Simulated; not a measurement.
Records of electronic-structure calculations.

Sr3Al: relaxing a made-up structure. It takes space group Fm-3m (No. 225, cubic). The conventional cell has a = 8.521 Å, b = 8.521 Å, c = 8.521 Å, α = 90.00°, β = 90.00°, γ = 90.00°. Nearest to Sr lie 4 Al at 3.69 Å and 4 Sr at 3.69 Å. Nearest to Sr lie 8 Sr at 3.69 Å. Nearest to Al lie 8 Sr at 3.69 Å. Farther neighbours are not listed. The calculation used DFT, PBE, plane-wave PAW, default files, scalar-relativistic, no spin, cell and ions relaxed at zero pressure (and 1 further level or step), with cutoff 420 eV, 6×6×6 k-mesh, Fermi-Dirac occupations, smearing width 0.05 eV in one of its runs. The space group, relaxed is Fm-3m and the conventional cell is a = 8.521, b = 8.521, c = 8.521 Å; α = 90.0°, β = 90.0°, γ = 90.0°. The volume per atom is 38.67 Å³ (guess 38.67). It took 2 runs, 3.5 s in all on 4 threads of Arm Neoverse V2, shared host (the runs of this entry). Sr3Al relaxes to Fm-3m with a = 8.521, b = 8.521 and c = 8.521 Å. The guessed volume was near the relaxed one. Bands cross the Fermi level, so it is a metal or semimetal at this level. The electron count is odd, which forces that without spin polarisation or a larger cell.

[Hosts, paths, dates, database ids (printed as entryN), source tags and the programs' standing remarks are cut or masked in the printed files.]
